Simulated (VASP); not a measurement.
# Diamond strained in the (001) plane: the shear deformation potential b and the splitting of the valence top at Γ

Diamond has an indirect gap: its valence top lies at Γ, its conduction minima elsewhere. Holes therefore collect at Γ, where three p-like levels coincide in the unstrained crystal. Strain in the (001) plane separates them, and so decides which band carries the holes and how strongly they scatter into the others. Two calculations at small strain give the potential b that governs this, and b then gives the levels at 2 % in-plane tension. The first attempt at that second step contains an error, which is found and corrected further on.

## The law

To first order in strain, and with no shear of the cubic axes against each other, Pikus and Bir's Hamiltonian is diagonal in the states pₓ, p_y and p_z. Cubic symmetry leaves one constant for the shift of each state from the mean of the three:

Eᵢ − Ē = 3b [εᵢᵢ − (εₓₓ + ε_yy + ε_zz)/3]

Let ε∥ be the strain in the plane, ε⊥ the strain along the normal [001], and δ = ε⊥ − ε∥. The state along [001] then moves by δE and the two across it by −δE/2, where

δE = 2bδ

Two approximations enter here: terms of second order in strain are dropped, and so is spin–orbit coupling, which is small in so light an element. On the levels, the subscripts refer to the axis: p∥ is the state along [001], p⊥ the pair across it.

| quantity | symbol | value | unit | origin |
| --- | --- | --- | --- | --- |
| strain along the normal [001] of the case to be predicted | ε_⊥^* | −0.5330 | % | computed [1] |
| imposed in-plane strain of the case to be predicted | ε_∥^* | 2 | % | imposed in the run |
| mean in-plane stress, tension positive | σ^* | 22.5 | GPa | computed [1] |

[1] Computed: VASP 6.6.1, plane waves and PAW, LDA, atoms relaxed at each strain.

## The potential from two opposite strains

Biaxial (001) rows: depth of the second and third valence levels at Γ below the top; δ = ε⊥ − ε∥ (computed: VASP 6.6.1, plane waves and PAW, TB-mBJ potential, no spin-orbit coupling, on cells and atoms relaxed with LDA; strains from the relaxation):

| ε∥ (%) | ε⊥ (%) | δ (%) | v₂ (eV) | v₃ (eV) |
| --- | --- | --- | --- | --- |
| −1.0 | 0.278 | 1.278 | 0.0000 | 0.2217 |
| 1.0 | −0.267 | −1.267 | 0.2079 | 0.2079 |

The depths v₂ and v₃ are counted from the top level. In the compressed row v₂ is zero, so the pair is on top. In the stretched row v₂ equals v₃, so the single state is on top. The level h of the pair above the mean of the three is, for compression (c) and tension (t),

h⁽ᶜ⁾ = (0 + 0.2217 eV)/3 = 0.07390 eV

h⁽ᵗ⁾ = (0.2079 + 0.2079) eV/3 − 0.2079 eV = −0.06930 eV

Since h = −δE/2 = −bδ, the slope between the rows gives b. The factor 100 converts strain from per cent:

b = −100 × [0.07390 − (−0.06930)] eV / [1.278 − (−1.267)] = −5.627 eV

## First attempt at 2 % tension

The plane is stretched by ε∥* = 2.000 %. Measured against the stretched plane, the axis is short by that amount, so the shear energy is

δE* = −2b ε∥* = −2 × (−5.627 eV) × 2.000/100 = 0.2251 eV

A limiting case tests this expression. If the crystal is dilated equally in all directions, it stays cubic and its three levels must stay together. Yet −2bε∥ is not zero for such a dilation, so the expression cannot be right.

The fault lies in δ, which was written as if ε⊥ were zero. That would describe a crystal clamped along its normal. This one is free to contract there, and the contraction adds to the difference between axis and plane. The value of b was obtained with the full difference and has to be used with it.

## The corrected levels

δ* = ε⊥* − ε∥* = −0.5330 % − 2.000 % = −2.533 %

δE* = 2bδ* = 2 × (−5.627 eV) × (−2.533)/100 = 0.2851 eV

The first attempt was low by about a fifth. The levels, counted from their mean, are

E_p∥ = δE* = 0.2851 eV

E_p⊥ = −δE*/2 = −0.2851 eV/2 = −0.1426 eV

v* = |−0.1426 − 0.2851| eV = 0.4277 eV

The single p state along [001] is on top, with the pair below it. The sign can be understood from the bonds: in-plane tension tilts them towards the plane, which weakens the bonding of the p state along the normal and raises its energy.

The computed in-plane stress relates the shear energy to a load:

δE*/σ* = 1000 × 0.2851 eV / 22.5 GPa = 12.7 meV/GPa

## The second-order term

The two rows also show how far the linear law drifts. Its ratio h/δ should be constant, but

r_c = 0.07390 eV / 1.278 % = 0.05782 eV per %

r_t = −0.06930 eV / (−1.267 %) = 0.05470 eV per %

A ratio that changes linearly with δ amounts to a second-order term in h. The change from r_t to r_c is 0.003120 eV per % over a range of 2.545 % in δ, and δ* lies −1.266 % from the stretched row. With δE = −2h = −2rδ,

δE*⁽²⁾ = −2 × (−2.533) × [0.05470 + 0.003120 × (−1.266)/2.545] eV = 0.2692 eV

The pair lies 3/2 of this energy below the single state:

v₃*⁽²⁾ = 1.5 × 0.2692 eV = 0.4038 eV

| step | symbol | value | unit |
| --- | --- | --- | --- |
| level of the two in-plane p states above the mean of the three levels, compressed (001) row (it is the top level) | h^(c)_001 | 0.07390 | eV |
| the same, stretched (001) row (it is the second level) | h^(t)_001 | −0.06930 | eV |
| shear deformation potential b | b | −5.627 | eV |
| shear measure of the case to be predicted | δ^* | −2.533 | % |
| shear energy | δE^* | 0.2851 | eV |
| level of the two p states across the axis, from the mean | E_p⊥ | −0.1426 | eV |
| level of the p state along the axis | E_p∥ | 0.2851 | eV |
| splitting between the single and the double level | v^* | 0.4277 | eV |
| h less its unstrained value, over δ, compressed row | r_c | 0.05782 | eV per % |
| the same, stretched row | r_t | 0.05470 | eV per % |
| shear energy with this ratio carried linearly to δ* | δE^*(2) | 0.2692 | eV |
| depth of the third level with the second-order term | v_3^*(2) | 0.4038 | eV |
| shear energy for each GPa of stress | δE^*/σ^* | 12.7 | meV/GPa |

## Against the full calculation

| quantity | this estimate | held against | unit | estimate less reference |
| --- | --- | --- | --- | --- |
| splitting of the valence top | 0.4277 | 0.4058 (a) | eV | +0.022 (+5.4 %) |
| depth of the third level, with the second-order term | 0.4038 | 0.4058 (a) | eV | −0.0020 (−0.5 %) |

(a) Full calculation of the withheld case: VASP 6.6.1, plane waves and PAW, TB-mBJ potential, no spin-orbit coupling, on cells and atoms relaxed with LDA.

The reference is a calculation of the 2 % case with the same potential, TB-mBJ, on a cell relaxed in the same way. It tests the strain law, not TB-mBJ. Nor does it test the elastic response, because ε⊥* was taken from that relaxed cell.

The linear law overestimates the splitting by 0.022 eV. The second-order term, drawn only from the two small-strain rows, removes most of this and is thus shown to be the main cause. It cancels in b, which averages over opposite strains, but returns at δ*, where it is about four times as large as in either row. A plausible origin is the longer bonds of the stretched crystal, whose weaker overlap reduces the splitting; this is a conjecture. The remaining −0.0020 eV may come from terms of third order, which two rows cannot determine.

For diamond, then, b alone serves to about 5 % at 2 % tension. The relative error grows in proportion to the strain and changes sign in compression, where the linear law gives too small a splitting. At 2 % tension the splitting is more than ten times the thermal energy at room temperature, so nearly all holes in lightly doped material would occupy the single upper band.

## The next calculation

The next step would be a GW calculation on the same strained cells, with spin–orbit coupling included. TB-mBJ tends to make bands too narrow, and the overlaps that set the band width also set the splitting, so GW would probably make b larger in size; this too is a conjecture. The effect of spin–orbit coupling follows from symmetry. To first order it leaves the single state in place and splits the pair evenly, bringing the second level nearer to the top and taking the third deeper.

Wall times in the study that this comes from, which may hold more runs than are used here (VASP, C, 2 atoms, cutoff 600 eV), on shared hosts:

| run | level | k-mesh | hardware | runs | wall time |
| --- | --- | --- | --- | --- | --- |
| cell relaxation | LDA | 14×14×14 | 8 MPI ranks of Intel Xeon 6975P-C (Granite Rapids) | 2 | 1.6 to 2.4 s each |
| relaxation of atoms | LDA | 14×14×14 | 2 MPI ranks of Intel Xeon 6975P-C (Granite Rapids) | 16 | 2.8 to 6.4 s each |
| SCF and bands | TB-mBJ | 11×11×11 | 2 MPI ranks of Intel Xeon 6975P-C (Granite Rapids) | 8 | 10 to 12 s each |
| SCF and bands | r2SCAN | 11×11×11 | 2 MPI ranks of Intel Xeon 6975P-C (Granite Rapids) | 8 | 12 to 14 s each |
